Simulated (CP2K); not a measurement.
Two runs for the O K edge of tert-butanol. Run A: CP2K XAS_TDP, all-electron GAPW, PBEh(45%), aug-cc-pVDZ, TDA, no relativity. Run B differs in one setting.

First lines with a strength over 0.0015. A:

```
                  atom  energy (eV)  states  strength, one atom
O5 (bonded to C and H)       530.07       1              0.0178
                             531.75       1              0.0262
                             531.83       1              0.0042
                             532.08       1              0.0025
                             532.64       1              0.0038
```

B:

```
                  atom  energy (eV)  states  strength, one atom
O5 (bonded to C and H)       532.79       1              0.0185
                             534.42       1              0.0291
                             534.55       1              0.0043
                             534.83       1              0.0024
                             535.34       1              0.0042
```

Which was it: GW2X switched on, scalar relativity switched on, the functional, the basis?

The functional (functional from PBEh(45%) to BHandHLYP; the lines alone don't name the new value). A functional moves all lines by electronvolts and changes their spacings and strengths. Against PBEh(45%) in aug-cc-pVDZ, the leading line moves by +2.72 eV, to 532.79 eV.

Measured cost of the runs behind these results (CP2K, core-level spectrum, C4H10O, 15 atoms, basis aug-cc-pVDZ), all on 2 threads of Intel Xeon Platinum 8488C (Sapphire Rapids), shared host:

| level | wall time |
| --- | --- |
| PBEh(45%), all-electron | 95 s |
| BHandHLYP, all-electron | 1.8 min |

[Banner, clock and machine lines of the logs are left out without a mark of their own.]

[Logs are printed without paths, hosts, clocks, repeated set-up lines and the standing remarks that a program may print on its own settings, such as how far it seeks lower states.]

[Hosts, paths, dates, database ids (printed as entryN), source tags and the programs' standing remarks are cut or masked in the printed files.]
